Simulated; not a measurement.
# Calculated records

```
! title: (GaP)1(GaAs)3 [001] superlattice, started as zinc blende: from the cell to its phonons
! method: DFT PBEsol, scalar-relativistic, plane waves, PAW
! program: unnamed code
! settings of one run: cutoff 420 eV, 8×8×2 k-mesh, fixed occupations
! cost: 1 run, 17 min in all on 8 threads of Arm Neoverse V2, shared host (the runs of this entry)
! notes: The structure was built from a prototype and need not be the compound’s stable phase. The program’s warnings: field response mesh resolution. With the field response the log warns that the k mesh is coarse for the force constants too, so the frequencies may not be converged. In this run the field response is not settled by the k meshes in reach, so its dielectric tensor, Born charges and longitudinal modes are rough. The program warns that the Raman tensors are not converged in the k mesh, so the intensities are rough. The starting cell was built on a prototype and not taken from a measurement, so the phase need not exist. [rest of the remark cut]
! space group (within 0.01 Å): P-4m2
! volume per atom: 22.0 Å³
! gap on the k-mesh: 0.725 eV
! highest optical mode at the zone centre (no LO-TO term): 349 cm⁻¹
! top of the zone-centre spectrum with the field: 357 cm⁻¹
! lowest optical zone-centre mode: 67.5 cm⁻¹
! mean high-frequency dielectric constant: 13.0
! mean static dielectric constant: 15.0
! largest Born charge (third of the trace): -2.36 e
! imaginary modes at Γ (the only wavevector solved): none
CELL_PARAMETERS angstrom
2.80144 2.80144 0.00000
-2.80144 2.80144 0.00000
0.00000 0.00000 11.20407
ATOMIC_POSITIONS crystal
As 0.00000 0.50000 0.37056
As 0.50000 0.00000 0.62500
As 0.00000 0.50000 0.87944
Ga 0.00000 0.00000 0.00671
Ga 0.50000 0.50000 0.24329
Ga 0.00000 0.00000 0.49767
Ga 0.50000 0.50000 0.75233
P 0.50000 0.00000 0.12500
```

[Logs are printed without paths, hosts, clocks, repeated set-up lines and the standing remarks that a program may print on its own settings, such as how far it seeks lower states.]

[Hosts, paths, dates, database ids (printed as entryN), source tags and the programs' standing remarks are cut or masked in the printed files.]
